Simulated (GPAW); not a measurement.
## Settings that the conductance of CO in line between two Cr chains needs

Wanted: a convergence study of zero-bias transport through CO in line between two Cr chains, with run times.

Method: GPAW LCAO, PAW setups; Landauer transmission from Green's functions with principal layers (ASE), zero bias, in GPAW 26.7.0.

## Step 1: The structure

The cell holds 12 atoms: 10 Cr, 1 C and 1 O. Cell: a = 9.000 Å, b = 9.000 Å, c = 26.170 Å, α = 90.0°, β = 90.0°, γ = 90.0°. Regions: left lead, 5 atoms (5 Cr); channel, 2 atoms (1 C and 1 O); right lead, 5 atoms (5 Cr). Vacuum lies along a and b. The structure is stacked along c, and the current runs across the ab planes.

## Step 2: The reference run

All settings start at ordinary values; they are then varied in turn, with meshes following the cell where its length changes.

File run.py:

```python
import json
import numpy as np
from ase import Atoms
from ase.transport.calculators import TransportCalculator
from gpaw import GPAW, FermiDirac
from gpaw.lcao.tools import get_lcao_hamiltonian
from scipy.linalg import eigh

# The junction with lead layers at both ends, along the third cell vector
device = Atoms(
    ['Cr', 'Cr', 'Cr', 'Cr', 'Cr', 'C', 'O', 'Cr', 'Cr', 'Cr', 'Cr', 'Cr'],
    positions=[
        [4.50000, 4.50000, 1.20000],
        [4.50000, 4.50000, 3.60000],
        [4.50000, 4.50000, 6.00000],
        [4.50000, 4.50000, 8.40000],
        [4.50000, 4.50000, 10.80000],
        [4.50000, 4.50000, 12.55990],
        [4.50000, 4.50000, 13.71990],
        [4.50000, 4.50000, 15.36970],
        [4.50000, 4.50000, 17.76970],
        [4.50000, 4.50000, 20.16970],
        [4.50000, 4.50000, 22.56970],
        [4.50000, 4.50000, 24.96970]],
    cell=[[9.0, 0.0, 0.0], [0.0, 9.0, 0.0], [0.0, 0.0, 26.1697]],
    pbc=True,
    magmoms=[4.0, 4.0, 4.0, 4.0, 4.0, 0.0, 0.0, 4.0, 4.0, 4.0, 4.0, 4.0])

# One principal layer of the lead: the first 3 atoms of the device
lead = Atoms(
    ['Cr', 'Cr', 'Cr'],
    positions=[
        [4.50000, 4.50000, 1.20000],
        [4.50000, 4.50000, 3.60000],
        [4.50000, 4.50000, 6.00000]],
    cell=[[9.0, 0.0, 0.0], [0.0, 9.0, 0.0], [0.0, 0.0, 7.2]],
    pbc=True,
    magmoms=[4.0, 4.0, 4.0])

settings = dict(mode='lcao', basis='szp(dzp)', xc='LDA', h=0.18,
                occupations=FermiDirac(0.1), maxiter=250,
                mixer=dict(beta=0.05, nmaxold=8, weight=100.0),
                convergence=dict(density=0.0001))
energies = np.arange(-2, 2 + 1e-9, 0.05)
eta = 0.0001
n1, n2 = 1, 1
# k and -k transmit alike, so half of the mesh across the current serves
mesh = [(i, j) for i in range(n1) for j in range(n2) if (i, j) <= (-i % n1, -j % n2)]
weights = np.array([1 if (i, j) == (-i % n1, -j % n2) else 2 for i, j in mesh]) / (n1 * n2)

# [... helper functions left out ...]
fermi_lead = ground_state(lead, (1, 1, 16), 'lead.txt')
fermi_device = ground_state(device, (1, 1, 3), 'device.txt')
# [... loop over the mesh left out, but for ...]
        # Shift the lead onto the potential of the device's first layer
        shift = ((H[:, 0, 0] - H0[:, 0, 0]) / S0[0, 0]).real.mean()
# [...]
kT = 8.617333e-5 * 300
bias = [0.1, 0.2, 0.5, 1.0, 1.5, 2.0]
# [... integrals and printing left out ...]
```

Launch:

```sh
> OMP_NUM_THREADS=1 OPENBLAS_NUM_THREADS=2 python run.py
```

Output:

```text
basis functions: device 108, principal layer 27
Fermi level: lead -2.3188 eV, device -2.5541 eV; lead shifted by 0.0145 eV
largest coupling past the next layer 1.76e-05 eV, largest misfit of the first layer 0.053 eV
  E-E_F (eV)   T up        T down      [channel counts left out]
    -2.000    1.3328e+00  4.2769e-03
    -1.950    1.4488e+00  4.8615e-03
    -1.900    1.5511e+00  5.3990e-03
    -1.850    1.6387e+00  5.8814e-03
    -1.800    1.7121e+00  6.3050e-03
    -1.750    1.7726e+00  6.6705e-03
    -1.700    1.8218e+00  6.9814e-03
    -1.650    1.8618e+00  7.2437e-03
    -1.600    1.8942e+00  7.4648e-03
    -1.550    1.9205e+00  7.6524e-03
    -1.500    1.9420e+00  7.8142e-03
    -1.450    1.9597e+00  7.9576e-03
    -1.400    1.9745e+00  8.0900e-03
    -1.350    1.9870e+00  8.2080e-03
    -1.300    1.9975e+00  8.3322e-03
    -1.250    2.0065e+00  8.4558e-03
[...]
1.650    8.5391e-02  1.8544e+00
     1.700    8.5383e-02  1.8607e+00
     1.750    8.5361e-02  1.8657e+00
     1.800    8.5323e-02  1.8693e+00
     1.850    8.5268e-02  1.8719e+00
     1.900    8.5194e-02  1.8732e+00
     1.950    8.5099e-02  1.8735e+00
     2.000    8.4981e-02  1.8727e+00
conductance at 300 K: 0.99254 G0 a cell; thermopower 3.732 uV/K
current from the zero-bias T(E) at 0.1 V: 7.6887 uA
current from the zero-bias T(E) at 0.2 V: 15.343 uA
current from the zero-bias T(E) at 0.5 V: 34.209 uA
current from the zero-bias T(E) at 1.0 V: 60.432 uA
current from the zero-bias T(E) at 1.5 V: 92.337 uA
current from the zero-bias T(E) at 2.0 V: 126.69 uA
```

Wall time 3 min (2 threads of Intel Xeon Platinum 8559C (Emerald Rapids), shared host); peak memory 1.6 GiB.

This step gave:

```
conductance                                    : 0.9925 G₀
largest coupling past the next principal layer : 1.76e-5 eV
largest misfit of the first principal layer    : 0.05277 eV
shift that aligns the lead                     : 0.01445 eV
basis functions of the junction                : 108
basis functions of a principal layer           : 27
transmission at the Fermi level, spin up       : 1.976
transmission at the Fermi level, spin down     : 0.008270
```

Each spin. Transmission, zone mean against energy, zero at the Fermi level:

```tsv
energy (eV)	T, spin up	T, spin down
-2.00	1.33	0.00428
-1.85	1.64	0.00588
-1.70	1.82	0.00698
-1.60	1.89	0.00746
-1.45	1.96	0.00796
-1.30	2.00	0.00833
-1.15	2.02	0.00872
-1.05	2.03	0.00900
-0.90	2.04	0.00949
-0.75	2.05	0.00998
-0.60	2.06	0.0104
-0.50	2.06	0.0106
-0.35	2.05	0.0106
-0.20	1.94	0.0100
-0.15	2.21	0.00972
-0.05	2.02	0.00885
0.00	1.98	0.00827
0.05	1.94	0.00759
0.20	0.930	0.00490
0.35	0.0900	0.491
0.50	0.0873	0.956
0.60	0.0863	1.13
0.75	0.0855	1.30
0.90	0.0852	1.43
1.05	0.0851	1.56
1.15	0.0851	1.64
1.30	0.0852	1.74
1.45	0.0853	1.81
1.60	0.0854	1.85
1.70	0.0854	1.86
1.85	0.0853	1.87
2.00	0.0850	1.87
```

Not self-consistent under bias; the bias window is split evenly. Table of current through one cell, from the zero-bias transmission by bias:

```tsv
bias (V)	current through one cell, from the zero-bias transmission (μA)
0.100	7.69
0.200	15.3
0.500	34.2
1.000	60.4
1.500	92.3
2.000	127
```

Site moment by atom:

```tsv
atom	site moment (μB)
Cr1	3.87
Cr2	3.86
Cr3	3.87
Cr4	3.76
Cr5	2.81
C6	-0.10
O7	-0.03
Cr8	3.23
Cr9	3.79
Cr10	3.87
Cr11	3.86
Cr12	3.87
```

Couplings past the next layer reach 1.8e-5 eV, small enough to drop; the matrix elements of the cell's first layer differ from the bulk lead's by up to 0.053 eV. That layer keeps its own values in the calculation, and only beyond it is the lead taken as perfect. The Fermi levels of lead and junction count from different zeros of potential, one for each periodic cell; with both set to zero, the small remaining shift is what aligns them. By hand: G = 0.9925 × 77.48 μS = 76.9 μS, a resistance of 13.0 kΩ; at 0.1 V a linear junction would pass 7.69 μA, and the integral over the bias window gives 7.69 μA.

## Step 3: Varying the lead periods between scatterer and principal layer, 8 atoms: buffer = 0

Lead periods next to the scatterer let its potential die away before the semi-infinite lead is joined.

System of this step: CO in line between two Cr chains. The cell holds 8 atoms: 6 Cr, 1 C and 1 O. Cell: a = 9.000 Å, b = 9.000 Å, c = 16.570 Å, α = 90.0°, β = 90.0°, γ = 90.0°. Regions: left lead, 3 atoms (3 Cr); channel, 2 atoms (1 C and 1 O); right lead, 3 atoms (3 Cr). Vacuum lies along a and b. The structure is stacked along c, and the current runs across the ab planes.

run.py: that of step 2 with these lines changed.

```diff
@@ -10,3 +10,3 @@
 device = Atoms(
-    ['Cr', 'Cr', 'Cr', 'Cr', 'Cr', 'C', 'O', 'Cr', 'Cr', 'Cr', 'Cr', 'Cr'],
+    ['Cr', 'Cr', 'Cr', 'C', 'O', 'Cr', 'Cr', 'Cr'],
     positions=[
@@ -15,14 +15,10 @@
         [4.50000, 4.50000, 6.00000],
-        [4.50000, 4.50000, 8.40000],
-        [4.50000, 4.50000, 10.80000],
-        [4.50000, 4.50000, 12.55990],
-        [4.50000, 4.50000, 13.71990],
-        [4.50000, 4.50000, 15.36970],
-        [4.50000, 4.50000, 17.76970],
-        [4.50000, 4.50000, 20.16970],
-        [4.50000, 4.50000, 22.56970],
-        [4.50000, 4.50000, 24.96970]],
-    cell=[[9.0, 0.0, 0.0], [0.0, 9.0, 0.0], [0.0, 0.0, 26.1697]],
+        [4.50000, 4.50000, 7.75990],
+        [4.50000, 4.50000, 8.91990],
+        [4.50000, 4.50000, 10.56970],
+        [4.50000, 4.50000, 12.96970],
+        [4.50000, 4.50000, 15.36970]],
+    cell=[[9.0, 0.0, 0.0], [0.0, 9.0, 0.0], [0.0, 0.0, 16.5697]],
     pbc=True,
-    magmoms=[4.0, 4.0, 4.0, 4.0, 4.0, 0.0, 0.0, 4.0, 4.0, 4.0, 4.0, 4.0])
+    magmoms=[4.0, 4.0, 4.0, 0.0, 0.0, 4.0, 4.0, 4.0])
 
@@ -52,3 +48,3 @@
 fermi_lead = ground_state(lead, (1, 1, 16), 'lead.txt')
-fermi_device = ground_state(device, (1, 1, 3), 'device.txt')
+fermi_device = ground_state(device, (1, 1, 5), 'device.txt')
 # [... loop over the mesh left out, but for ...]
```

Output:

```text
basis functions: device 72, principal layer 27
Fermi level: lead -2.3188 eV, device -2.6437 eV; lead shifted by 0.0171 eV
largest coupling past the next layer 1.76e-05 eV, largest misfit of the first layer 2.005 eV
  E-E_F (eV)   T up        T down      [channel counts left out]
    -2.000    1.4172e+00  5.5935e-03
    -1.950    1.5313e+00  5.9885e-03
    -1.900    1.6284e+00  6.3504e-03
    -1.850    1.7087e+00  6.6854e-03
    -1.800    1.7734e+00  6.9987e-03
    -1.750    1.8247e+00  7.2942e-03
    -1.700    1.8649e+00  7.5749e-03
    -1.650    1.8962e+00  7.8433e-03
    -1.600    1.9205e+00  8.1011e-03
    -1.550    1.9395e+00  8.3499e-03
    -1.500    1.9544e+00  8.5906e-03
    -1.450    1.9663e+00  8.8240e-03
    -1.400    1.9760e+00  9.0493e-03
    -1.350    1.9842e+00  9.2787e-03
    -1.300    1.9914e+00  9.4896e-03
    -1.250    1.9979e+00  9.6975e-03
[...]
1.650    8.5047e-02  1.8819e+00
     1.700    8.4984e-02  1.8844e+00
     1.750    8.4901e-02  1.8854e+00
     1.800    8.4796e-02  1.8850e+00
     1.850    8.4668e-02  1.8836e+00
     1.900    8.4515e-02  1.8812e+00
     1.950    8.4336e-02  1.8783e+00
     2.000    8.4129e-02  1.8747e+00
conductance at 300 K: 1.0236 G0 a cell; thermopower 1.843 uV/K
current from the zero-bias T(E) at 0.1 V: 7.9329 uA
current from the zero-bias T(E) at 0.2 V: 15.866 uA
current from the zero-bias T(E) at 0.5 V: 36.306 uA
current from the zero-bias T(E) at 1.0 V: 64.532 uA
current from the zero-bias T(E) at 1.5 V: 97.125 uA
current from the zero-bias T(E) at 2.0 V: 131.89 uA
```

Elapsed: 95 s, on 2 threads; peak memory 1.1 GiB.

This step gave:

```
conductance                                 : 1.024 G₀
largest misfit of the first principal layer : 2.005 eV
shift that aligns the lead                  : 0.01711 eV
basis functions of the junction             : 72
transmission at the Fermi level, spin up    : 2.036
transmission at the Fermi level, spin down  : 0.008352
site moments                                : 3.858, 3.758, 2.799, -0.09940, -0.02743, 3.202, 3.789, 3.857 μB
```

Each spin. Transmission, zone mean against energy, zero at the Fermi level:

```tsv
energy (eV)	T, spin up	T, spin down
-2.00	1.42	0.00559
-1.90	1.63	0.00635
-1.80	1.77	0.00700
-1.70	1.86	0.00757
-1.55	1.94	0.00835
-1.45	1.97	0.00882
-1.35	1.98	0.00928
-1.25	2.00	0.00970
-1.15	2.01	0.0101
-1.05	2.02	0.0105
-0.90	2.04	0.0109
-0.80	2.05	0.0112
-0.70	2.06	0.0114
-0.60	2.06	0.0115
-0.50	2.06	0.0115
-0.40	2.06	0.0113
-0.25	2.03	0.0107
-0.15	2.20	0.0100
-0.05	2.06	0.00900
0.00	2.04	0.00835
0.05	2.02	0.00760
0.15	1.99	0.00575
0.25	0.0922	0.00336
0.40	0.0883	0.945
0.50	0.0868	1.09
0.60	0.0860	1.19
0.70	0.0854	1.28
0.80	0.0851	1.38
0.90	0.0850	1.48
1.05	0.0850	1.62
1.15	0.0850	1.70
1.25	0.0851	1.76
1.35	0.0851	1.82
1.45	0.0851	1.85
1.55	0.0851	1.87
1.70	0.0850	1.88
1.80	0.0848	1.89
1.90	0.0845	1.88
2.00	0.0841	1.87
```

Not self-consistent under bias; the bias window is split evenly. Current through one cell, from the zero-bias transmission against bias:

```tsv
bias (V)	current through one cell, from the zero-bias transmission (μA)
0.100	7.93
0.200	15.9
0.500	36.3
1.000	64.5
1.500	97.1
2.000	132
```

Site moment by atom:

```tsv
atom	site moment (μB)
Cr1	3.86
Cr2	3.76
Cr3	2.80
C4	-0.10
O5	-0.03
Cr6	3.20
Cr7	3.79
Cr8	3.86
```

The conductance, 1.02 G₀, lies 3.1 % above that of the base run. Couplings past the next layer reach 1.8e-5 eV, small enough to drop; the matrix elements of the cell's first layer differ from the bulk lead's by up to 2.0 eV. That layer keeps its own values in the calculation, and only beyond it is the lead taken as perfect.

## Step 4: Varying the lead periods between scatterer and principal layer, 10 atoms: buffer = 1

System of this step: CO in line between two Cr chains. The cell holds 10 atoms: 8 Cr, 1 C and 1 O. Its edges and angles: a = 9.000 Å, b = 9.000 Å, c = 21.370 Å, α = 90.0°, β = 90.0°, γ = 90.0°. Regions: left lead, 4 atoms (4 Cr); channel, 2 atoms (1 C and 1 O); right lead, 4 atoms (4 Cr). Vacuum lies along a and b. The structure is stacked along c, and the current runs across the ab planes.

run.py: that of step 3 with these lines changed.

```diff
@@ -10,3 +10,3 @@
 device = Atoms(
-    ['Cr', 'Cr', 'Cr', 'C', 'O', 'Cr', 'Cr', 'Cr'],
+    ['Cr', 'Cr', 'Cr', 'Cr', 'C', 'O', 'Cr', 'Cr', 'Cr', 'Cr'],
     positions=[
@@ -15,10 +15,12 @@
         [4.50000, 4.50000, 6.00000],
-        [4.50000, 4.50000, 7.75990],
-        [4.50000, 4.50000, 8.91990],
-        [4.50000, 4.50000, 10.56970],
+        [4.50000, 4.50000, 8.40000],
+        [4.50000, 4.50000, 10.15990],
+        [4.50000, 4.50000, 11.31990],
         [4.50000, 4.50000, 12.96970],
-        [4.50000, 4.50000, 15.36970]],
-    cell=[[9.0, 0.0, 0.0], [0.0, 9.0, 0.0], [0.0, 0.0, 16.5697]],
+        [4.50000, 4.50000, 15.36970],
+        [4.50000, 4.50000, 17.76970],
+        [4.50000, 4.50000, 20.16970]],
+    cell=[[9.0, 0.0, 0.0], [0.0, 9.0, 0.0], [0.0, 0.0, 21.3697]],
     pbc=True,
-    magmoms=[4.0, 4.0, 4.0, 0.0, 0.0, 4.0, 4.0, 4.0])
+    magmoms=[4.0, 4.0, 4.0, 4.0, 0.0, 0.0, 4.0, 4.0, 4.0, 4.0])
 
@@ -48,3 +50,3 @@
 fermi_lead = ground_state(lead, (1, 1, 16), 'lead.txt')
-fermi_device = ground_state(device, (1, 1, 5), 'device.txt')
+fermi_device = ground_state(device, (1, 1, 4), 'device.txt')
 # [... loop over the mesh left out, but for ...]
```

Output:

```text
basis functions: device 90, principal layer 27
Fermi level: lead -2.3188 eV, device -2.6152 eV; lead shifted by 0.0843 eV
largest coupling past the next layer 1.76e-05 eV, largest misfit of the first layer 0.161 eV
  E-E_F (eV)   T up        T down      [channel counts left out]
    -2.000    1.3176e+00  3.4899e-03
    -1.950    1.3968e+00  3.8985e-03
    -1.900    1.4681e+00  4.2782e-03
    -1.850    1.5341e+00  4.6324e-03
    -1.800    1.5966e+00  4.9640e-03
    -1.750    1.6568e+00  5.2757e-03
    -1.700    1.7145e+00  5.5702e-03
    -1.650    1.7693e+00  5.8495e-03
    -1.600    1.8203e+00  6.1160e-03
    -1.550    1.8664e+00  6.3716e-03
    -1.500    1.9067e+00  6.6181e-03
    -1.450    1.9408e+00  6.8570e-03
    -1.400    1.9686e+00  7.0897e-03
    -1.350    1.9905e+00  7.3176e-03
    -1.300    2.0071e+00  7.5378e-03
    -1.250    2.0193e+00  7.7614e-03
[...]
1.650    8.9043e-02  1.8318e+00
     1.700    8.9000e-02  1.8413e+00
     1.750    8.8922e-02  1.8492e+00
     1.800    8.8807e-02  1.8555e+00
     1.850    8.8655e-02  1.8601e+00
     1.900    8.8464e-02  1.8628e+00
     1.950    8.8234e-02  1.8637e+00
     2.000    8.7964e-02  1.8627e+00
conductance at 300 K: 1.0009 G0 a cell; thermopower 0.1921 uV/K
current from the zero-bias T(E) at 0.1 V: 7.772 uA
current from the zero-bias T(E) at 0.2 V: 15.635 uA
current from the zero-bias T(E) at 0.5 V: 37.584 uA
current from the zero-bias T(E) at 1.0 V: 64.486 uA
current from the zero-bias T(E) at 1.5 V: 95.169 uA
current from the zero-bias T(E) at 2.0 V: 129.13 uA
```

Elapsed: 2.3 min, on 2 threads; peak memory 1.4 GiB.

Numbers from this step:

```yaml
conductance: 1.001 G₀
largest_misfit_of_the_first_principal_layer: 0.1608 eV
shift_that_aligns_the_lead: 0.08425 eV
basis_functions_of_the_junction: 90
transmission_at_the_fermi_level_spin_up: 1.979
transmission_at_the_fermi_level_spin_down: 0.008204
```

Each spin. The transmission, zone mean by energy, zero at the Fermi level:

```tsv
energy (eV)	T, spin up	T, spin down
-2.00	1.32	0.00349
-1.85	1.53	0.00463
-1.70	1.71	0.00557
-1.60	1.82	0.00612
-1.45	1.94	0.00686
-1.30	2.01	0.00754
-1.15	2.03	0.00819
-1.05	2.04	0.00862
-0.90	2.05	0.00922
-0.75	2.05	0.00976
-0.60	2.05	0.0102
-0.50	2.05	0.0103
-0.35	2.03	0.0103
-0.20	1.98	0.00983
-0.15	2.19	0.00955
-0.05	1.99	0.00874
0.00	1.98	0.00820
0.05	2.00	0.00757
0.20	1.95	0.00504
0.35	0.0884	0.434
0.50	0.0867	0.894
0.60	0.0863	0.976
0.75	0.0864	1.19
0.90	0.0869	1.41
1.05	0.0875	1.57
1.15	0.0879	1.65
1.30	0.0885	1.73
1.45	0.0889	1.78
1.60	0.0891	1.82
1.70	0.0890	1.84
1.85	0.0887	1.86
2.00	0.0880	1.86
```

Not self-consistent under bias; the bias window is split evenly. Table of current through one cell, from the zero-bias transmission by bias:

```tsv
bias (V)	current through one cell, from the zero-bias transmission (μA)
0.100	7.77
0.200	15.6
0.500	37.6
1.000	64.5
1.500	95.2
2.000	129
```

Site moment by atom:

```tsv
atom	site moment (μB)
Cr1	3.88
Cr2	3.88
Cr3	3.77
Cr4	2.80
C5	-0.09
O6	-0.02
Cr7	3.25
Cr8	3.81
Cr9	3.88
Cr10	3.88
```

The conductance, 1.00 G₀, lies 0.8 % above that of the base run. Couplings past the next layer reach 1.8e-5 eV, small enough to drop; the matrix elements of the cell's first layer differ from the bulk lead's by up to 0.16 eV. That layer keeps its own values in the calculation, and only beyond it is the lead taken as perfect.

(Continued in part 2 of 4.)

[Logs are printed without paths, hosts, clocks, repeated set-up lines and the standing remarks that a program may print on its own settings, such as how far it seeks lower states.]

[Hosts, paths, dates, database ids (printed as entryN), source tags and the programs' standing remarks are cut or masked in the printed files.]
